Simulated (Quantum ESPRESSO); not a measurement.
# Dipole at the next field: honeycomb SnS, 2 layers, AB' stacking

How the rows were computed: Quantum ESPRESSO 7.5, PBE, GBRV ultrasoft; sawtooth field along the normal with dipole correction, ions clamped, threshold 1e-9 Ry; cell area 12.068 Å².

```tsv
field (V/Å)	dipole (e Å a cell)
0	0.13485
0.1	0.18848
0.2	0.24203
```

**Question.** What is the dipole at −0.2 V/Å, and what electrostatic thickness 4πα/A follows from the rows?

By hand: The slope is (0.24203 − (0.13485))/0.2 = 0.5359 e Å²/V, so 4πα/A = 180.95 × 0.5359/12.068 = 8.04 Å. Linear response gives p = 0.13485 + 0.5359 × (−0.2) = 0.02767 e Å; a parabola through the three rows gives 0.02735.

What the calculation gave: p = 0.02675 e Å. The line misses by 0.9 % of the induced dipole and the parabola by 0.6 %. The response is linear over this range.

**Limits.** Electrons alone respond; local and semilocal functionals tend to overscreen.

Wall times in the study that this comes from, which may hold more runs than are used here (Quantum ESPRESSO's pw.x, SCF, PBE, SnS, 4 atoms, k-mesh 12×12×1, cutoff 40 Ry): 4 runs, 91 s to 3.4 min each, on 4 MPI ranks of Arm Neoverse V2, shared host.

[Logs are printed without paths, hosts, clocks, repeated set-up lines and the standing remarks that a program may print on its own settings, such as how far it seeks lower states.]
